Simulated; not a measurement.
# Na2CaMgP2O8 (P-3m1): converging the G0W0 gap

Aim: see how the G0W0 gap of Na2CaMgP2O8 (P-3m1) on LDA moves with empty bands and screening cutoff, and what each rung costs.

Calculated with an electronic-structure code; G0W0 on LDA, plane waves, PAW.

**1. The starting structure**

The structure is trigonal, space group P-3m1 (No. 164). Conventional cell: a = 5.309 Å, b = 5.309 Å, c = 7.237 Å, α = 90.00°, β = 90.00°, γ = 120.00°. Nearest to Na lie 7 O at 2.06 to 2.66 Å. Ca has 6 O at 2.30 Å nearest. Nearest to Mg lie 6 O at 2.54 Å. Nearest to P lie 4 O at 1.50 to 1.56 Å. O has 1 P at 1.50 Å and 1 Na at 2.06 Å nearest. Nearest to O lie 1 P at 1.56 Å and 1 Ca at 2.30 Å and 1 Mg at 2.54 Å and 2 Na at 2.66 Å. Farther neighbours and most contacts between anions are not listed.

Geometry: measured cell, ions relaxed with LDA. The runs that relaxed it are not among those shown. The default PAW set here is soft_2. Its files were made with PBE.

**2. 133 empty bands, screening to 48 eV**

G0W0 replaces the xc potential by the self-energy, built once from these orbitals. Only a window of levels is corrected, while the sums run over the empty bands that the input names.

File input.yaml:

```yaml
crystal:
  lattice:
    - [5.309, 0.0, 0.0]
    - [-2.6545, 4.5977288687, 0.0]
    - [0.0, 0.0, 7.237]
  atoms:
    - { symbol: Na, position: [0.3333333333, 0.6666666667, 0.7042996018] }
    - { symbol: Na, position: [0.6666666667, 0.3333333333, 0.2957003982] }
    - { symbol: Ca, position: [0.0, 0.0, 0.5] }
    - { symbol: Mg, position: [0.0, 0.0, 0.0] }
    - { symbol: P, position: [0.3333333333, 0.6666666667, 0.1970762484] }
    - { symbol: P, position: [0.6666666667, 0.3333333333, 0.8029237516] }
    - { symbol: O, position: [0.3333333333, 0.6666666667, -0.0106699007] }
    - { symbol: O, position: [0.6666666667, 0.3333333333, 1.0106699007] }
    - { symbol: O, position: [0.174395379, 0.825604621, 0.271664958] }
    - { symbol: O, position: [0.174395379, 0.3487907579, 0.271664958] }
    - { symbol: O, position: [0.6512092421, 0.825604621, 0.271664958] }
    - { symbol: O, position: [0.825604621, 0.174395379, 0.728335042] }
    - { symbol: O, position: [0.3487907579, 0.174395379, 0.728335042] }
    - { symbol: O, position: [0.825604621, 0.6512092421, 0.728335042] }
kpoints:
  mp_grid: { grid: [6, 6, 2] }
hamiltonian:
  xc: lda
scf:
  occupations: { method: fixed }
gw:
  n_empty_bands: 133
  ecut_chi: 48
  qp_bands: [v4, c4]
  qp_kpoints: band_edges
  screening: { model: contour_deformation }
```

Launch:

```sh
$ dft run input.yaml --threads 3 --pin off --max-ram 92160MiB --backend cuda --events-out ev --progress --plain --runs-dir out --devices 1 --max-vram 13GiB  # rebuilt from the run's record
```

Numbers of over 12 decimals in the logs are rounded to 6 here.

Output:

```text
GPUs: using 1 of 1 available (devices: 1).
Engine: dft, x86_64-unknown-linux-gnu
Pseudopotentials: kind: paw
Pseudopotential: Na, paw, valence charge 9, recommended cutoff 420 eV (normal), Na.paw
Pseudopotential: Ca, paw, valence charge 10, recommended cutoff 420 eV (normal), Ca.paw
Pseudopotential: Mg, paw, valence charge 10, recommended cutoff 420 eV (normal), Mg.paw
Pseudopotential: P, paw, valence charge 5, recommended cutoff 420 eV (normal), P.paw
Pseudopotential: O, paw, valence charge 6, recommended cutoff 420 eV (normal), O.paw
Functional definition: SPW92
  exchange = slater_x
  correlation = pw_c
device memory: the entry about to start is reckoned to put 3.2 GiB on a device that reports 47.0 GiB free (of which the cap on the GPU budget leaves the run 13.0 GiB)
GPU FFT provider: cuFFT
GPU libraries: cuBLAS 13.8.2, cuFFT 12.4.0, cuSOLVER 12.3.4
Crystal: 14 atoms, lattice volume = 176.650 Å³
Basis set: ecut = 420 eV, 3439 PW (Γ)
Bands: 62, of which v1, the nominal top of the filled ones, is band 48 counted from 1 (47 counted from 0)
Symmetry: 12 space group operations
Space group: P-3m1 (ITA 164), of the structure as read, at distance tolerance 5.6e-5 Å
k-points: 14 of 72
Non-local potential: Na, projectors of the file, l = 0: 3, l = 1: 2, l = 2: 1
Non-local potential: Ca, projectors of the file, l = 0: 3, l = 1: 2, l = 2: 2
Non-local potential: Mg, projectors of the file, l = 0: 3, l = 1: 2, l = 2: 1
Non-local potential: P, projectors of the file, l = 0: 2, l = 1: 2, l = 2: 2
Non-local potential: O, projectors of the file, l = 0: 2, l = 1: 2, l = 2: 1
PAW form: soft (Blöchl's): semilocal exchange-correlation on the pseudo side does not see the compensation charge
PAW frozen core: Na, regenerated for the run's functional, and the local potential with it (the file was generated under x = pbe(κ = 0.804, μ = 0.219515), c = pbe(β = 0.066725))
PAW frozen core: Ca, regenerated for the run's functional, and the local potential with it (the file was generated under x = pbe(κ = 0.804, μ = 0.219515), c = pbe(β = 0.066725))
PAW frozen core: Mg, regenerated for the run's functional, and the local potential with it (the file was generated under x = pbe(κ = 0.804, μ = 0.219515), c = pbe(β = 0.066725))
PAW frozen core: P, regenerated for the run's functional, and the local potential with it (the file was generated under x = pbe(κ = 0.804, μ = 0.219515), c = pbe(β = 0.066725))
PAW frozen core: O, regenerated for the run's functional, and the local potential with it (the file was generated under x = pbe(κ = 0.804, μ = 0.219515), c = pbe(β = 0.066725))
PAW one-centre angular grid: Na, 110 points (default); XC on 64 Gauss nodes
PAW one-centre angular grid: Ca, 110 points (default); XC on 64 Gauss nodes
PAW one-centre angular grid: Mg, 110 points (default); XC on 64 Gauss nodes
PAW one-centre angular grid: P, 110 points (default); XC on 64 Gauss nodes
PAW one-centre angular grid: O, 110 points (default); XC on 64 Gauss nodes
Initial density: superposition of atomic densities (neutral atoms: chi_scale 0, normalization atom), corrected by the library's trained network
Initial wavefunctions: pseudopotential atomic-orbital guess
GPU buffer pool allocated for 64800 grid points (all kernels)
GPU transforms: local potential and band sums: pruned to the plane-wave sphere, on 36×36×50
Functional: x = slater, c = lda
SCF iter   1: F=—  HF=-12515.358380 eV  |F-HF|=—  |Δ(HF+E_count)|=         —  Δρ=1.40e-2  dr2=3.00e-1  ethr=1.77e-3  ⟨swp⟩=5.3  Hψ=3428  notcnv=0  defer=166
preconditioner: auto → Resta (q_TF=auto, 2.465 Å⁻¹)  ε∞=3.1  [insulator: Δε(μ)=2.824 eV  Ē_g=17.445 eV  n_scr=40 (ndim 8)  ℏωp=25.3 eV  f_vac=0.067  ε∞_Penn≈3.1]
SCF iter   2: F=—  HF=-12515.270106 eV  |F-HF|=—  |Δ(HF+E_count)|=   8.83e-2  Δρ=3.89e-3  dr2=1.36e-2  ethr=3.13e-4  ⟨swp⟩=2.5  Hψ=1398  notcnv=0  defer=168
SCF iter   3: F=—  HF=-12515.265890 eV  |F-HF|=—  |Δ(HF+E_count)|=   4.22e-3  Δρ=1.67e-3  dr2=4.10e-3  ethr=1.42e-5  ⟨swp⟩=2.9  Hψ=1315  notcnv=0  defer=166
SCF iter   4: F=—  HF=-12515.264754 eV  |F-HF|=—  |Δ(HF+E_count)|=   1.14e-3  Δρ=2.97e-4  dr2=1.11e-4  ethr=4.27e-6  ⟨swp⟩=2.2  Hψ=1107  notcnv=0  defer=166
SCF iter   5: F=—  HF=-12515.264752 eV  |F-HF|=—  |Δ(HF+E_count)|=   2.31e-6  Δρ=9.92e-5  dr2=1.31e-5  ethr=1.16e-7  ⟨swp⟩=2.0  Hψ=1384  notcnv=0  defer=163
SCF iter   6: F=—  HF=-12515.264752 eV  |F-HF|=—  |Δ(HF+E_count)|=   4.45e-7  Δρ=6.03e-5  dr2=5.18e-6  ethr=1.36e-8  ⟨swp⟩=2.1  Hψ=1255  notcnv=0  defer=165
SCF iter   7: F=—  HF=-12515.264751 eV  |F-HF|=—  |Δ(HF+E_count)|=   8.63e-7  Δρ=1.14e-5  dr2=2.24e-7  ethr=5.40e-9  ⟨swp⟩=2.0  Hψ=1120  notcnv=0  defer=165
SCF iter   8: F=-12515.264751 eV  HF=-12515.264751 eV  |F-HF|=2.36e-9  |Δ(HF+E_count)|=   4.60e-9  Δρ=2.98e-6  dr2=1.73e-8  ethr=1.04e-10  ⟨swp⟩=19.5  Hψ=5915  notcnv=0
SCF 1 converged in 8 iterations: F = -12515.264751 eV  dr2 = 1.73e-8
  greatest PAW one-centre occupation: 1.000 electrons in one spin orbital (limit 2), on the Mg atom at site 3 (counted from 0), in its partial waves of l = 0
[...]
Harris-Foulkes:  -12515.264751 eV  (|F-HF|=2.36e-9)
Internal energy: -12515.264751 eV  (E = F + TS)
E sigma→0 (E₀):  -12515.264751 eV
Fermi energy:    4.392538 eV
--- Per-component energies (eV) ---
  E_band       = -1038.421565
  E_kinetic    = 2165.160868
  E_local      = -7861.171653  (includes V_loc(G=0)·N_el)
  E_nonlocal   = 859.792587
  E_hartree    = 2737.824702
  E_xc         = -950.510079
  E_vxc        = -1184.715756  (∫ρ·V_xc dr)
  E_paw        = -3838.634163  (= ΣΔE_a)
  E_vpaw       = -493.153173  (= ΣTr[D̂ρ^β])
  E_aug_tail   = 0.020307  (compensation charges beyond the density's cutoff)
  E_ewald      = -5629.472820
  E_core_change = 1.725500  (= ΣΔE_core)
  E_smearing   = -0.000000  (= −TS)
  E_closure    = 0.000000  (closes the sum)
  Σ components = -12515.264751   (vs F -12515.264751, Δ=0.00e0)
--- Band table (eV; the first three rows and the last of 14) ---
  k-point 0: bands = [... 44 lower, 4.2921, 4.3519, 4.3538, 4.3538, 7.4214, 9.7488, 10.6869, 10.6869, ... 10 higher]
  k-point 1: bands = [... 44 lower, 4.3046, 4.3120, 4.3120, 4.3396, 8.4520, 8.7163, 10.5366, 10.5366, ... 10 higher]
  k-point 2: bands = [... 44 lower, 4.1192, 4.1751, 4.2325, 4.3925, 7.7578, 9.9234, 10.5137, 10.8332, ... 10 higher]
  k-point 13: bands = [... 44 lower, 4.0215, 4.0286, 4.0286, 4.1003, 9.7086, 10.1246, 10.1246, 10.8679, ... 10 higher]
--- G₀W₀: contour deformation, 6 samples at zero and on the imaginary axis and 2 off it, 72 q-points, 133 empty bands' worth ---
  eigenvalues of the whole cell's RPA ε∞ on this k-mesh (on a slab, of 1 + 4πα/V) = 2.7130, 2.7130, 2.7797; static W/v taken at q = 0 is 0.362380
  bands read: the sum over 181 bands ends inside a degenerate multiplet in 2 slots, whose members it reads at an even weight; the widest, k=1: bands 181 to 182 (counted from 1) at 1/2 each
  gw.qp_kpoints: band_edges: 14 of 14 stored k-points solved, in 1 pass; an edge of the gap read off the rows below is read off those points alone
  `?` marks the rows in doubt; gw_qp.tsv's column doubts and the gw_qp event give each row's grounds
    ik  band        ε_KS         Σx   Σc(E_QP)       V_xc       Z   E_QP_lin       E_QP  E_QP is
     0    45      4.2921   -26.4826     4.6554   -20.9529  0.7881     3.4084     3.4178  root
     0    46      4.3519   -26.5967     4.6596   -21.0765  0.7882     3.4823     3.4913  root
     0    47      4.3538   -26.0217     4.5445   -20.5776  0.7860     3.4434     3.4542  root
     0    48      4.3538   -26.0217     4.5445   -20.5776  0.7860     3.4434     3.4542  root
     0    49      7.4214    -6.1159    -3.2663   -10.7645  0.8573     8.8191     8.8037  root
     0    50      9.7488    -7.2970    -3.6238   -12.9512  0.8369    11.8281    11.7792  root
     0    51     10.6869    -7.1082    -4.2506   -14.0416  0.8348    13.4743    13.3697  root ?
     0    52     10.6869    -7.1082    -4.2506   -14.0416  0.8348    13.4743    13.3697  root ?
     1    45      4.3046   -26.5078     4.6554   -20.9802  0.7881     3.4231     3.4324  root
     1    46      4.3120   -25.9364     4.5372   -20.5082  0.7855     3.4105     3.4211  root
     1    47      4.3120   -25.9364     4.5372   -20.5082  0.7855     3.4105     3.4211  root
     1    48      4.3396   -26.5700     4.6595   -21.0472  0.7882     3.4671     3.4762  root
     1    49      8.4520    -7.4407    -3.3249   -12.3701  0.8438    10.0805    10.0565  root
     1    50      8.7163    -6.9186    -3.1703   -11.7439  0.8495    10.3967    10.3713  root
     1    51     10.5366    -6.5563    -4.1901   -13.3181  0.8386    13.1983    13.1083  root
     1    52     10.5366    -6.5563    -4.1901   -13.3181  0.8386    13.1983    13.1083  root
     2    45      4.1192   -26.1489     4.6096   -20.6463  0.7871     3.2160     3.2262  root
     2    46      4.1751   -26.2168     4.6122   -20.7128  0.7873     3.2732     3.2833  root
     2    47      4.2325   -25.7397     4.5219   -20.2982  0.7854     3.3014     3.3130  root
     2    48      4.3925   -26.2310     4.5866   -20.7617  0.7863     3.4997     3.5099  root
     2    49      7.7578    -6.4485    -3.2215   -11.1098  0.8541     9.2149     9.1976  root
     2    50      9.9234    -7.4484    -3.6020   -13.0619  0.8347    11.9844    11.9349  root
     2    51     10.5137    -6.7305    -4.0619   -13.2805  0.8383    13.0855    13.0018  root
     2    52     10.8332    -7.2498    -4.2974   -14.2745  0.8329    13.6714    13.5605  root ?
     3    45      4.1275   -26.1664     4.6192   -20.6488  0.7870     3.2189     3.2292  root
     3    46      4.1896   -26.2949     4.6429   -20.7634  0.7873     3.2911     3.3011  root
     3    47      4.2683   -25.8890     4.5477   -20.4377  0.7850     3.3537     3.3648  root
[...]
4    52     11.1639    -7.6419    -4.4622   -14.9790  0.8282    14.1740    14.0388  root ?
[...]
5    52     11.1195    -7.4746    -4.4218   -14.7214  0.8294    14.0718    13.9444  root ?
[...]
6    52     11.3061    -7.8391    -4.3482   -14.8793  0.8260    14.1131    13.9981  root ?
[...]
8    52     11.0423    -7.3892    -4.3455   -14.4769  0.8311    13.8994    13.7845  root ?
[...]
9    52     10.9910    -7.2729    -4.3475   -14.3674  0.8320    13.8526    13.7379  root ?
[...]
10    52     11.3172    -7.7366    -4.2780   -14.6159  0.8272    14.0216    13.9186  root ?
[...]
11    52     11.1589    -7.1926    -4.3164   -14.1284  0.8315    13.8828    13.7783  root ?
[...]
12    52     11.2476    -8.0080    -4.2049   -14.7725  0.8240    13.9106    13.8071  root ?
    13    45      4.0215   -25.7578     4.5773   -20.2436  0.7843     3.0724     3.0846  root
    13    46      4.0286   -25.5433     4.5351   -20.0727  0.7843     3.0810     3.0932  root
    13    47      4.0286   -25.5433     4.5351   -20.0727  0.7843     3.0810     3.0932  root
    13    48      4.1003   -25.6350     4.6043   -20.0768  0.7821     3.1332     3.1465  root
    13    49      9.7086    -7.9073    -3.4605   -13.1972  0.8297    11.5790    11.5380  root
    13    50     10.1246    -6.1051    -3.5503   -11.5556  0.8449    12.0669    12.0248  root
    13    51     10.1246    -6.1051    -3.5503   -11.5556  0.8449    12.0669    12.0248  root
    13    52     10.8679    -6.7255    -4.1727   -13.3033  0.8346    13.3558    13.2731  root
[key lines of the parts left out:]
SCF converged after 8 iterations
Free energy (F): -12515.264751 eV
```

Elapsed: 32 s, on 1 × NVIDIA H100 80GB HBM3 (shared by 6 runs) with 3 threads of AMD EPYC 7R13 (Zen 3), shared host; peak memory 1.3 GiB; 57 s of CPU time.

Numbers from this step:

* bands summed: 181
* RPA ε∞ on this mesh (eigenvalues): 2.713, 2.713, 2.780
* plane waves in the screening matrix: 123
* q-points in the mesh: 72
* G0W0 gap on the mesh: 5.294 eV
* k of the valence top: 0, 0.1667, 0
* k of the conduction bottom: 0, 0, 0
* starting gap on the mesh: 3.029 eV
* Z at the valence top: 0.7863
* Z at the conduction bottom: 0.8573
* least direct G0W0 gap on the computed points: 5.312 eV

The gap on the mesh goes from 3.03 eV to 5.29 eV, a correction of +2.26 eV. Between the two edge states, bare exchange in place of the xc potential would open the gap by 10.12 eV, and correlation takes back 7.85 eV.

**3. 377 empty bands, screening to 96 eV**

Bands and screening cutoff are moved together, since each hides the error of the other.

input.yaml, as its differences from that of step 2:

```diff
@@ -27,4 +27,4 @@
 gw:
-  n_empty_bands: 133
-  ecut_chi: 48
+  n_empty_bands: 377
+  ecut_chi: 96
   qp_bands: [v4, c4]
```

Output:

```text
GPUs: using 1 of 1 available (devices: 1).
[...]
GPU FFT provider: cuFFT
GPU libraries: cuBLAS 13.8.2, cuFFT 12.4.0, cuSOLVER 12.3.4
Crystal: 14 atoms, lattice volume = 176.650 Å³
Basis set: ecut = 420 eV, 3439 PW (Γ)
Bands: 62, of which v1, the nominal top of the filled ones, is band 48 counted from 1 (47 counted from 0)
Symmetry: 12 space group operations
[...]
k-points: 14 of 72
[...]
GPU buffer pool allocated for 64800 grid points (all kernels)
[...]
SCF iter   1: F=—  HF=-12515.358380 eV  |F-HF|=—  |Δ(HF+E_count)|=         —  Δρ=1.40e-2  dr2=3.00e-1  ethr=1.77e-3  ⟨swp⟩=5.3  Hψ=3428  notcnv=0  defer=166
[...]
SCF iter   8: F=-12515.264751 eV  HF=-12515.264751 eV  |F-HF|=2.36e-9  |Δ(HF+E_count)|=   4.60e-9  Δρ=2.98e-6  dr2=1.73e-8  ethr=1.04e-10  ⟨swp⟩=19.5  Hψ=5915  notcnv=0
SCF 1 converged in 8 iterations: F = -12515.264751 eV  dr2 = 1.73e-8
[...]
NSCF: frozen V_eff on 14 k-points
[...]
G₀W₀ screening: q 1/14
[... further progress lines ...]
SCF converged after 8 iterations
Free energy (F): -12515.264751 eV
[...]
Internal energy: -12515.264751 eV  (E = F + TS)
E sigma→0 (E₀):  -12515.264751 eV
Fermi energy:    4.392538 eV
[...]
--- Band table (eV; the first three rows and the last of 14) ---
  k-point 0: bands = [... 44 lower, 4.2921, 4.3519, 4.3538, 4.3538, 7.4214, 9.7488, 10.6869, 10.6869, ... 10 higher]
  k-point 1: bands = [... 44 lower, 4.3046, 4.3120, 4.3120, 4.3396, 8.4520, 8.7163, 10.5366, 10.5366, ... 10 higher]
  k-point 2: bands = [... 44 lower, 4.1192, 4.1751, 4.2325, 4.3925, 7.7578, 9.9234, 10.5137, 10.8332, ... 10 higher]
  k-point 13: bands = [... 44 lower, 4.0215, 4.0286, 4.0286, 4.1003, 9.7086, 10.1246, 10.1246, 10.8679, ... 10 higher]
[...]
0    45      4.2921   -26.4826     4.4790   -20.9529  0.7795     3.2281     3.2414  root
     0    46      4.3519   -26.5967     4.4822   -21.0765  0.7795     3.3010     3.3139  root
     0    47      4.3538   -26.0217     4.3711   -20.5776  0.7771     3.2655     3.2808  root
     0    48      4.3538   -26.0217     4.3711   -20.5776  0.7771     3.2655     3.2808  root
     0    49      7.4214    -6.1159    -3.3812   -10.7645  0.8552     8.7011     8.6888  root
     0    50      9.7488    -7.2970    -3.8650   -12.9512  0.8337    11.5739    11.5380  root
     0    51     10.6869    -7.1082    -4.5344   -14.0416  0.8316    13.1632    13.0859  root
     0    52     10.6869    -7.1082    -4.5344   -14.0416  0.8316    13.1632    13.0859  root
[...]
13    49      9.7086    -7.9073    -3.6803   -13.1972  0.8266    11.3481    11.3181  root
    13    50     10.1246    -6.1051    -3.7395   -11.5556  0.8425    11.8679    11.8356  root
    13    51     10.1246    -6.1051    -3.7395   -11.5556  0.8425    11.8679    11.8356  root
    13    52     10.8679    -6.7255    -4.4218   -13.3033  0.8317    13.0864    13.0240  root
```

Wall time 56 s (1 × NVIDIA H100 80GB HBM3 (shared by 6 runs) with 3 threads); peak memory 1.9 GiB.

Numbers from this step:

| Item | Value |
| --- | --- |
| bands summed | 425 |
| RPA ε∞ on this mesh (eigenvalues) | 2.706, 2.706, 2.773 |
| plane waves in the screening matrix | 401 |
| q-points in the mesh | 72 |
| G0W0 gap on the mesh | 5.354 eV |
| k of the valence top | 0, 0.1667, 0 |
| k of the conduction bottom | 0, 0, 0 |
| starting gap on the mesh | 3.029 eV |
| Z at the valence top | 0.7774 |
| Z at the conduction bottom | 0.8552 |
| least direct G0W0 gap on the computed points | 5.375 eV |

Against the run with 6×6×2 mesh, 133 empty bands, screening to 48 eV, the gap moves by +0.06 eV.

**4. 811 empty bands, screening to 160 eV**

input.yaml, as its differences from that of step 3:

```diff
@@ -27,4 +27,4 @@
 gw:
-  n_empty_bands: 377
-  ecut_chi: 96
+  n_empty_bands: 811
+  ecut_chi: 160.0
   qp_bands: [v4, c4]
```

Output:

```text
GPUs: using 1 of 1 available (devices: 1).
[...]
GPU FFT provider: cuFFT
GPU libraries: cuBLAS 13.8.2, cuFFT 12.4.0, cuSOLVER 12.3.4
Crystal: 14 atoms, lattice volume = 176.650 Å³
Basis set: ecut = 420 eV, 3439 PW (Γ)
Bands: 62, of which v1, the nominal top of the filled ones, is band 48 counted from 1 (47 counted from 0)
Symmetry: 12 space group operations
[...]
k-points: 14 of 72
[...]
0    52     10.6869    -7.1082    -4.6544   -14.0416  0.8308    13.0332    12.9659  root
[...]
13    49      9.7086    -7.9073    -3.7816   -13.1972  0.8255    11.2424    11.2168  root
    13    50     10.1246    -6.1051    -3.8228   -11.5556  0.8418    11.7808    11.7523  root
    13    51     10.1246    -6.1051    -3.8228   -11.5556  0.8418    11.7808    11.7523  root
    13    52     10.8679    -6.7255    -4.5152   -13.3033  0.8312    12.9863    12.9305  root
[key lines of the parts left out:]
SCF converged after 8 iterations
Free energy (F): -12515.264751 eV
Fermi energy:    4.392538 eV
```

The job ended after 2.1 min (1 × NVIDIA H100 80GB HBM3 (shared by 6 runs) with 3 threads; peak memory 3.5 GiB; 3.2 min of CPU time).

Numbers from this step:

| Property | Result |
| --- | --- |
| bands summed | 859 |
| RPA ε∞ on this mesh (eigenvalues) | 2.688, 2.688, 2.757 |
| plane waves in the screening matrix | 807 |
| G0W0 gap on the mesh | 5.586 eV |
| k of the valence top | 0, 0.1667, 0 |
| k of the conduction bottom | 0, 0, 0 |
| starting gap on the mesh | 3.029 eV |
| least direct G0W0 gap on the computed points | 5.614 eV |

Against the run with 6×6×2 mesh, 377 empty bands, screening to 96 eV, the gap moves by +0.23 eV.

(Part 1 of 2 ends here.)

[Paths, hosts, dates, memory and timing lines, banners, echoed tables and standing remarks are left out of the program output.]

[Logs are printed without paths, hosts, clocks, repeated set-up lines and the standing remarks that a program may print on its own settings, such as how far it seeks lower states.]

[Runs of the session that timed out or met a known fault of the program may be left out.]

[Cells called generated may have been cut or substituted from an entry of the Crystallography Open Database or the Materials Project.]

[Hosts, paths, dates, database ids (printed as entryN), source tags and the programs' standing remarks are cut or masked in the printed files.]
